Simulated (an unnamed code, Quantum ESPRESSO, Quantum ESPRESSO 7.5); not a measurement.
**Evanescent states of ZrO2, fluorite type, lattice constant set to 4.867 Å**

How good a tunnel barrier is ZrO2, fluorite type, lattice constant set to 4.867 Å?

Main program and level: Quantum ESPRESSO 7.5; plane-wave DFT, LDA, PseudoDojo norm-conserving pseudopotentials (cross-check by the unnamed code with PAW datasets).

Report form: the programs' logs are mostly left out.

## 1. Set-up

The structure is cubic, space group Fm-3m (No. 225). The conventional cell has a = 4.867 Å, b = 4.867 Å, c = 4.867 Å, α = 90.00°, β = 90.00°, γ = 90.00°. Nearest to Zr lie 8 O at 2.11 Å. O has 4 Zr at 2.11 Å nearest. Farther neighbours and most contacts between anions are not listed.

## 2. Ground state

pwcond needs a cell whose third axis lies along the current and stands perpendicular to the other two.

scf.in reads:

```
&control
  prefix = 'scf'
  outdir = './out'
  pseudo_dir = './pseudo'
  calculation = 'scf'
  tprnfor = .true.
/
&system
  ibrav = 0
  nat = 6
  ntyp = 2
  ecutwfc = 72
  ecutrho = 288
  occupations = 'fixed'
  nbnd = 28
/
&electrons
  conv_thr = 1e-09
  mixing_beta = 0.6
  electron_maxstep = 120
/
ATOMIC_SPECIES
  Zr  91.2240  Zr.dojo-sr-lda-0.4.1-standard.upf
  O   15.9990  O.dojo-sr-lda-0.4.1-standard.upf
CELL_PARAMETERS angstrom
  3.44148870403493 0.00000000000000 0.00000000000000
  0.00000000000000 3.44148870403493 0.00000000000000
  0.00000000000000 0.00000000000000 4.86700000000000
ATOMIC_POSITIONS crystal
  Zr  0.000000000000 0.000000000000 0.000000000000
  O   0.500000000000 0.000000000000 0.250000000000
  O   0.000000000000 0.500000000000 0.250000000000
  Zr  0.500000000000 0.500000000000 0.500000000000
  O   0.500000000000 0.000000000000 0.750000000000
  O   0.000000000000 0.500000000000 0.750000000000
K_POINTS automatic
  8 8 6 0 0 0
```

Command:

```
> OMP_NUM_THREADS=1 mpirun -n 2 pw.x -nk 2 -in scf.in > scf.out
```

This step gave:

- free energy: -4567.1534 eV
- valence top, on the run's zero: 14.19 eV
- conduction bottom, on the run's zero: 17.79 eV
- gap by band count: 3.600 eV

The run needed 11 iterations to bring the estimated error under 1e-09 Ry.

## 3. Complex band structure

ikind = 0 solves one period of the crystal for all kz, real and complex, at each energy and k across. ewind and epsproj trim the two-dimensional plane-wave basis; nz1 sets the subslabs.

cbs.in reads:

```
&inputcond
  outdir = './out'
  prefixl = 'scf'
  band_file = 'cbs'
  ikind = 0
  ewind = 4.0
  epsproj = 1e-05
  nz1 = 7
  energy0 = 6.9
  denergy = -0.23
/
4
  0.00000000 0.00000000 1.00000000
  0.50000000 0.00000000 1.00000000
  0.50000000 0.50000000 1.00000000
  0.25000000 0.00000000 1.00000000
40
```

Command:

```
> OMP_NUM_THREADS=1 mpirun -n 2 pwcond.x -in cbs.in > cbs.out
```

This step gave:

| Quantity | Value |
| --- | --- |
| peak of the smallest κ at the zone centre | 0.263 Å⁻¹ |
| energy of the peak at the zone centre | 1.61 eV |
| peak of the smallest κ at (1/2, 0) | 0.453 Å⁻¹ |
| peak of the smallest κ at (1/2, 1/2) | 0.529 Å⁻¹ |

K across = (0, 0) in the cell's reciprocal vectors; values within 0.0025 1/Å of each other count once, columns are sorted by size at each energy, a dash where no further value was kept. Table of Im kz of the slowest decaying states by energy, zero at the highest filled level of the SCF mesh:

```csv
energy (eV),decay 1 (Å⁻¹),decay 2 (Å⁻¹),decay 3 (Å⁻¹)
-2.07,0.17,0.826,1.00
-1.84,0.128,0.787,0.99
-1.61,0.743,0.978,1.19
-1.38,0.691,0.965,1.17
-1.15,0.627,0.951,1.15
-0.92,0.544,0.937,1.14
-0.69,0.415,0.923,1.12
-0.46,0.082,0.907,1.10
-0.23,0.136,0.279,0.891
0.00,0.171,0.391,0.875
0.46,0.174,0.216,0.506
0.69,0.211,0.231,0.543
0.92,0.239,0.244,0.572
1.15,0.253,0.262,0.597
1.38,0.259,0.282,0.617
1.61,0.263,0.299,0.635
1.84,0.263,0.313,0.649
2.07,0.261,0.325,0.662
2.30,0.256,0.335,0.65
2.53,0.246,0.343,0.617
2.76,0.231,0.35,0.581
2.99,0.209,0.355,0.521
3.22,0.175,0.359,0.415
3.45,0.117,0.263,0.362
3.68,0.363,0.368,0.661
3.91,0.271,0.362,0.632
4.14,0.046,0.361,0.603
4.37,0.357,0.574,0.701
4.83,0.137,0.346,0.519
5.06,0.242,0.338,0.493
5.29,0.301,0.328,0.468
5.52,0.178,0.316,0.342
5.75,0.298,0.301,0.371
5.98,0.283,0.374,0.391
6.21,0.261,0.363,0.41
6.44,0.235,0.332,0.423
6.67,0.201,0.296,0.432
6.90,0.154,0.252,0.438
```

K across = (0, 0) in the cell's reciprocal vectors. The Re kz of states that move upwards by energy, zero at the highest filled level of the SCF mesh:

```csv
energy (eV),channel 1 (Å⁻¹),channel 2 (Å⁻¹),channel 3 (Å⁻¹),channel 4 (Å⁻¹),channel 5 (Å⁻¹)
-2.07,-0.453,-0.335,-,-,-
-1.61,-0.386,-0.267,0.0575,0.0576,-
-1.15,-0.316,-0.190,0.267,0.267,-
-0.69,-0.237,-0.0793,0.465,0.465,-
-0.23,-0.134,-,-,-,-
0.00,-0.0270,-,-,-,-
0.23,-,-,-,-,-
0.69,-,-,-,-,-
1.15,-,-,-,-,-
1.61,-,-,-,-,-
2.07,-,-,-,-,-
2.53,-,-,-,-,-
2.76,-,-,-,-,-
3.22,-,-,-,-,-
3.68,0.0931,0.196,-,-,-
4.14,0.279,0.522,-,-,-
4.60,-0.550,0.457,0.479,-,-
5.06,-0.331,-,-,-,-
5.52,-,-,-,-,-
5.98,-,-,-,-,-
6.44,-,-,-,-,-
6.90,-,-,-,-,-
```

K across = (1/2, 0) in the cell's reciprocal vectors; values within 0.0025 1/Å of each other count once, columns are sorted by size at each energy, a dash where no further value was kept. Im kz of the slowest decaying states against energy, zero at the highest filled level of the SCF mesh:

```csv
energy (eV),decay 1 (Å⁻¹),decay 2 (Å⁻¹),decay 3 (Å⁻¹)
-2.07,0.129,0.162,0.167
-1.61,0.112,0.128,0.378
-1.15,0.27,0.276,0.482
-0.69,0.346,0.35,0.55
-0.46,0.124,0.372,0.376
0.00,0.301,0.41,0.413
0.46,0.389,0.435,0.637
0.92,0.448,0.649,-
1.38,0.453,0.492,0.652
1.84,0.449,0.522,0.647
2.30,0.436,0.536,0.638
2.53,0.426,0.534,0.635
2.99,0.396,0.507,0.637
3.45,0.35,0.441,0.648
3.91,0.275,0.301,0.65
4.37,0.106,0.537,-
4.83,0.443,0.693,1.55
5.29,0.465,0.711,1.51
5.52,0.163,0.168,0.46
5.98,0.305,0.308,0.432
6.44,0.379,0.764,-
6.90,0.292,0.426,0.429
```

K across = (1/2, 1/2) in the cell's reciprocal vectors; values within 0.0025 1/Å of each other count once, columns are sorted by size at each energy, a dash where no further value was kept. Im kz of the slowest decaying states against energy, zero at the highest filled level of the SCF mesh:

```csv
energy (eV),decay 1 (Å⁻¹),decay 2 (Å⁻¹),decay 3 (Å⁻¹)
-2.07,0.385,0.552,1.53
-1.61,0.199,0.431,1.51
-1.15,0.409,0.419,0.466
-0.69,0.394,0.492,0.535
-0.46,0.315,0.502,0.579
0.00,0.518,0.648,1.36
0.46,0.49,0.526,0.702
0.92,0.529,0.623,0.746
1.38,0.525,0.703,0.781
1.84,0.514,0.757,0.811
2.30,0.494,0.794,0.836
2.53,0.479,0.808,0.848
2.99,0.437,0.829,0.867
3.45,0.368,0.841,0.883
3.91,0.234,0.844,0.847
4.37,0.755,0.846,0.906
4.83,0.644,0.84,0.914
5.29,0.438,0.827,0.919
5.52,0.334,0.819,0.92
5.98,0.499,0.796,0.851
6.44,0.569,0.758,0.765
6.90,0.611,0.619,0.722
```

K across = (1/4, 0) in the cell's reciprocal vectors; values within 0.0025 1/Å of each other count once, columns are sorted by size at each energy, a dash where no further value was kept. The Im kz of the slowest decaying states by energy, zero at the highest filled level of the SCF mesh:

```csv
energy (eV),decay 1 (Å⁻¹),decay 2 (Å⁻¹),decay 3 (Å⁻¹)
-2.07,0.345,0.359,0.641
-1.84,0.172,0.235,0.621
-1.61,0.045,0.588,1.46
-1.38,0.464,0.564,1.44
-1.15,0.263,0.662,1.42
-0.92,0.206,0.418,0.7
-0.69,0.286,0.489,0.725
-0.46,0.339,0.536,0.745
-0.23,0.115,0.13,0.378
0.00,0.18,0.409,0.595
0.46,0.242,0.261,0.453
0.69,0.264,0.288,0.468
0.92,0.282,0.31,0.481
1.15,0.296,0.329,0.49
1.38,0.307,0.345,0.497
1.61,0.316,0.358,0.501
1.84,0.322,0.368,0.502
2.07,0.325,0.376,0.502
2.30,0.325,0.382,0.499
2.53,0.323,0.386,0.493
2.76,0.317,0.387,0.485
2.99,0.306,0.386,0.473
3.22,0.29,0.381,0.458
3.45,0.266,0.373,0.437
3.68,0.228,0.358,0.409
3.91,0.165,0.333,0.371
4.14,0.289,0.312,0.576
4.37,0.179,0.199,0.55
4.83,0.058,0.431,0.529
5.06,0.244,0.552,0.649
5.29,0.304,0.577,0.615
5.52,0.131,0.334,0.574
5.75,0.227,0.349,0.529
5.98,0.282,0.354,0.49
6.21,0.321,0.35,0.455
6.44,0.338,0.349,0.422
6.67,0.318,0.369,0.388
6.90,0.285,0.349,0.384
```

## 4. Complex band structure, with nz1 = 3

A sensitivity test on the input.

cbs.w.in is the input of step 3 with these lines changed:

```diff
@@ -3,3 +3,3 @@
   prefixl = 'scf'
-  band_file = 'cbs'
+  band_file = 'cbs.w'
   ikind = 0
@@ -7,3 +7,3 @@
   epsproj = 1e-05
-  nz1 = 7
+  nz1 = 3
   energy0 = 6.9
```

Command:

```
> OMP_NUM_THREADS=1 mpirun -n 2 pwcond.x -in cbs.w.in > cbs.w.out
```

The changed values were drawn from a wide range, not chosen for quality; the comparison shows what they did here together.

Beside the run it was changed from:

```csv
quantity,this run,unchanged run,difference
peak of the smallest κ at the zone centre (Å⁻¹),0.261,0.263,-0.0020
"peak of the smallest κ at (1/2, 0) (Å⁻¹)",0.452,0.453,-0.0010
"peak of the smallest κ at (1/2, 1/2) (Å⁻¹)",0.529,0.529,0
```

The physical values in this table move by up to 0.76 %.

## 5. The same in the unnamed code

As a check, the same structure is run in the unnamed code.

Level of this step: plane-wave DFT, LDA, unnamed-code PAW (unnamed code).

input.yaml reads:

```yaml
crystal:
  lattice:
    - [3.441488704, 0.0, 0.0]
    - [0.0, 3.441488704, 0.0]
    - [0.0, 0.0, 4.867]
  atoms:
    - { symbol: Zr, position: [0.0, 0.0, 0.0] }
    - { symbol: O, position: [0.5, 0.0, 0.25] }
    - { symbol: O, position: [0.0, 0.5, 0.25] }
    - { symbol: Zr, position: [0.5, 0.5, 0.5] }
    - { symbol: O, position: [0.5, 0.0, 0.75] }
    - { symbol: O, position: [0.0, 0.5, 0.75] }
kpoints:
  mp_grid: { grid: [8, 8, 6] }
hamiltonian:
  xc: lda
scf:
  occupations: { method: fixed }
  convergence: { dr2_threshold: 1.0e-09 }
output:
  transmission:
    leads: [[0, 0]]
    kpoints: [[0, 0], [0.5, 0], [0.5, 0.5], [0.25, 0]]
    e_range: [-2.07, 6.9]
    de: 0.23
```

Command:

```
> dft run input.yaml --threads 2 --pin off --max-ram 4096MiB --backend cpu --events-out ev --progress --plain --runs-dir out
```

Elapsed: 45 s, on 2 threads; peak memory 0.38 GiB.

This step gave:

* free energy: -10386.5633 eV
* gap by band count: 3.591 eV
* symmetry operations: 32
* slowest decay at the grid energy nearest mid-gap: 0.263 Å⁻¹
* peak of the smallest κ at the zone centre: 0.2630 Å⁻¹
* energy of the peak at the zone centre: 1.84 eV
* peak of the smallest κ at (1/2, 0): 0.4562 Å⁻¹
* peak of the smallest κ at (1/2, 1/2): 0.5288 Å⁻¹
* peak of the smallest κ at (1/4, 0): 0.3243 Å⁻¹
* valence top, on the run's zero: 14.11 eV

K across = (0, 0) in the cell's reciprocal vectors; values within 0.0025 1/Å of each other count once, columns are sorted by size at each energy, a dash where no further value was kept. Im kz of the slowest decaying states against energy, zero at the highest filled level of the SCF mesh:

```csv
energy (eV),decay 1 (Å⁻¹),decay 2 (Å⁻¹),decay 3 (Å⁻¹)
-2.07,0.159,0.807,1.00
-1.84,0.101,0.765,0.990
-1.61,0.717,0.977,1.19
-1.38,0.660,0.964,1.17
-1.15,0.588,0.951,1.15
-0.92,0.488,0.937,1.13
-0.69,0.303,0.922,1.11
-0.46,0.0858,0.148,0.907
-0.23,0.138,0.341,0.891
0.00,0.00667,0.172,0.426
0.46,0.176,0.216,0.525
0.69,0.211,0.232,0.558
0.92,0.240,0.244,0.586
1.15,0.253,0.263,0.608
1.38,0.259,0.282,0.627
1.61,0.262,0.299,0.644
1.84,0.263,0.313,0.657
2.07,0.261,0.324,0.669
2.30,0.255,0.334,0.649
2.53,0.245,0.343,0.616
2.76,0.230,0.349,0.580
2.99,0.208,0.354,0.519
3.22,0.174,0.358,0.412
3.45,0.114,0.257,0.360
3.68,0.361,0.367,0.657
3.91,0.269,0.361,0.627
4.14,0.0347,0.359,0.598
4.37,0.356,0.569,0.704
4.83,0.139,0.344,0.514
5.06,0.243,0.336,0.488
5.29,0.301,0.326,0.462
5.52,0.190,0.313,0.341
5.75,0.298,0.305,0.371
5.98,0.280,0.379,0.385
6.21,0.258,0.356,0.409
6.44,0.231,0.325,0.422
6.67,0.196,0.288,0.431
6.90,0.148,0.242,0.437
```

K across = (0, 0) in the cell's reciprocal vectors. Table of Re kz of states that move upwards by energy, zero at the highest filled level of the SCF mesh:

```csv
energy (eV),channel 1 (Å⁻¹),channel 2 (Å⁻¹),channel 3 (Å⁻¹),channel 4 (Å⁻¹)
-2.07,-0.451,-0.333,-,-
-1.61,-0.384,-0.265,0.112,0.112
-1.15,-0.314,-0.188,0.301,0.301
-0.69,-0.235,-0.0745,0.524,0.524
-0.23,-0.131,-,-,-
0.00,-,-,-,-
0.23,-,-,-,-
0.69,-,-,-,-
1.15,-,-,-,-
1.61,-,-,-,-
2.07,-,-,-,-
2.53,-,-,-,-
2.76,-,-,-,-
3.22,-,-,-,-
3.68,0.0972,0.207,-,-
4.14,0.282,0.529,-,-
4.60,-0.543,0.459,0.482,-
5.06,-0.323,-,-,-
5.52,-,-,-,-
5.98,-,-,-,-
6.44,-,-,-,-
6.90,-,-,-,-
```

K across = (1/2, 0) in the cell's reciprocal vectors; values within 0.0025 1/Å of each other count once, columns are sorted by size at each energy, a dash where no further value was kept. Im kz of the slowest decaying states against energy, zero at the highest filled level of the SCF mesh:

```csv
energy (eV),decay 1 (Å⁻¹),decay 2 (Å⁻¹),decay 3 (Å⁻¹)
-2.07,0.128,0.197,1.11
-1.84,0.0818,0.317,1.10
-1.61,0.142,0.392,1.09
-1.38,0.228,0.448,1.07
-1.15,0.282,0.492,1.06
-0.92,0.322,0.528,1.04
-0.69,0.354,0.558,1.03
-0.46,0.131,0.379,0.582
-0.23,0.236,0.399,0.602
0.00,0.302,0.416,0.619
0.46,0.389,0.439,0.642
0.69,0.421,0.447,0.649
0.92,0.448,0.452,0.653
1.15,0.455,0.471,0.655
1.38,0.456,0.491,0.655
1.61,0.455,0.507,0.652
1.84,0.452,0.520,0.648
2.07,0.446,0.530,0.643
2.30,0.438,0.534,0.638
2.53,0.427,0.533,0.635
2.76,0.414,0.523,0.634
2.99,0.397,0.505,0.637
3.22,0.376,0.477,0.641
3.45,0.350,0.438,0.647
3.68,0.317,0.382,0.653
3.91,0.273,0.293,0.648
4.14,0.211,0.602,0.667
4.37,0.0961,0.535,0.675
4.83,0.444,0.692,-
5.06,0.460,0.701,-
5.29,0.464,0.710,-
5.52,0.175,0.459,0.720
5.75,0.256,0.447,0.731
5.98,0.310,0.429,0.742
6.21,0.351,0.406,0.753
6.44,0.375,0.383,0.764
6.67,0.336,0.408,0.775
6.90,0.285,0.429,0.785
```

K across = (1/2, 1/2) in the cell's reciprocal vectors; values within 0.0025 1/Å of each other count once, columns are sorted by size at each energy, a dash where no further value was kept. The Im kz of the slowest decaying states by energy, zero at the highest filled level of the SCF mesh:

```csv
energy (eV),decay 1 (Å⁻¹),decay 2 (Å⁻¹),decay 3 (Å⁻¹)
-2.07,0.385,0.554,-
-1.61,0.199,0.431,-
-1.15,0.407,0.418,0.466
-0.69,0.393,0.492,0.534
-0.46,0.313,0.502,0.577
0.00,0.0206,0.517,0.646
0.46,0.491,0.526,0.700
0.92,0.529,0.624,0.743
1.38,0.525,0.704,0.779
1.84,0.514,0.757,0.809
2.30,0.493,0.794,0.834
2.53,0.478,0.808,0.845
2.99,0.436,0.829,0.864
3.45,0.367,0.842,0.880
3.91,0.234,0.841,0.847
4.37,0.751,0.847,0.903
4.83,0.638,0.840,0.910
5.29,0.417,0.828,0.915
5.52,0.343,0.819,0.916
5.98,0.501,0.796,0.846
6.44,0.569,0.752,0.764
6.90,0.609,0.722,0.912
```

K across = (1/4, 0) in the cell's reciprocal vectors; values within 0.0025 1/Å of each other count once, columns are sorted by size at each energy, a dash where no further value was kept. The Im kz of the slowest decaying states by energy, zero at the highest filled level of the SCF mesh:

```csv
energy (eV),decay 1 (Å⁻¹),decay 2 (Å⁻¹),decay 3 (Å⁻¹)
-2.07,0.318,0.337,0.641
-1.61,0.0463,0.585,1.45
-1.15,0.110,0.294,0.667
-0.69,0.308,0.496,0.728
-0.46,0.0193,0.356,0.540
0.00,0.181,0.185,0.421
0.46,0.242,0.262,0.462
0.92,0.282,0.311,0.488
1.38,0.307,0.345,0.503
1.84,0.321,0.368,0.508
2.30,0.324,0.382,0.504
2.53,0.322,0.385,0.498
2.99,0.305,0.385,0.477
3.45,0.263,0.371,0.440
3.91,0.161,0.331,0.372
4.37,0.169,0.188,0.547
4.83,0.0738,0.474,0.527
5.29,0.304,0.575,0.616
5.52,0.144,0.333,0.575
5.98,0.287,0.352,0.490
6.44,0.335,0.352,0.421
6.90,0.279,0.346,0.386
```

## 6. A check by hand

T falls as exp(−2κd). With κ = 0.263 1/Å, 10 Å of barrier pass exp(−2 × 0.263 × 10) = 0.0052 of that channel, interfaces aside.

## 7. Outcome

```yaml
gap_on_the_scf_mesh: 3.60 eV
smallest_kappa_at_mid_gap_among_the_four_k_points_at_the_zone_centre: 0.263 Å⁻¹
peak_of_the_smallest_kappa_in_the_stop_band_at_the_zone_centre: 0.263 Å⁻¹
peak_of_the_smallest_kappa_in_the_stop_band_at_1_over_2_0: 0.453 Å⁻¹
peak_of_the_smallest_kappa_in_the_stop_band_at_1_over_2_1_over_2: 0.529 Å⁻¹
energy_of_the_peak_at_the_zone_centre_over_the_highest_filled_level: 1.61 eV
peak_at_the_zone_centre_by_dft: 0.263 Å⁻¹
```

With a gap of 3.60 eV on the mesh, the smallest κ at mid-gap among the four k points, at the zone centre is 0.263 Å⁻¹ (LDA, PseudoDojo norm-conserving). For a barrier with the Fermi level at mid-gap the slowest state found, at the zone centre, loses a factor of ten in probability every 4.4 Å or so. Stop bands away from the zone centre are mostly wider than the gap, so their peaks can lie above the conduction bottom. At the zone centre pwcond's peak is 0.263 and the unnamed code's 0.263 1/Å, 0 % apart. The cell is the a/√2 one, turned by 45°, with two primitive cells, so X along [001] folds onto kz = 0. A semilocal gap is too small, often by a third to a half and by more in narrow-gap crystals, so real barriers decay faster. Spin-orbit coupling is left out; depending on the atoms that carry the levels of interest, it can split and shift them by tens to hundreds of meV.

[Logs are printed without paths, hosts, clocks, repeated set-up lines and the standing remarks that a program may print on its own settings, such as how far it seeks lower states.]

[Hosts, paths, dates, database ids (printed as entryN), source tags and the programs' standing remarks are cut or masked in the printed files.]

[Maps of the electrostatic potential energy from the unnamed code leave out the sawtooth potential of an applied field or a dipole correction, so their vacuum need not be flat; planar profiles and work functions include it.]
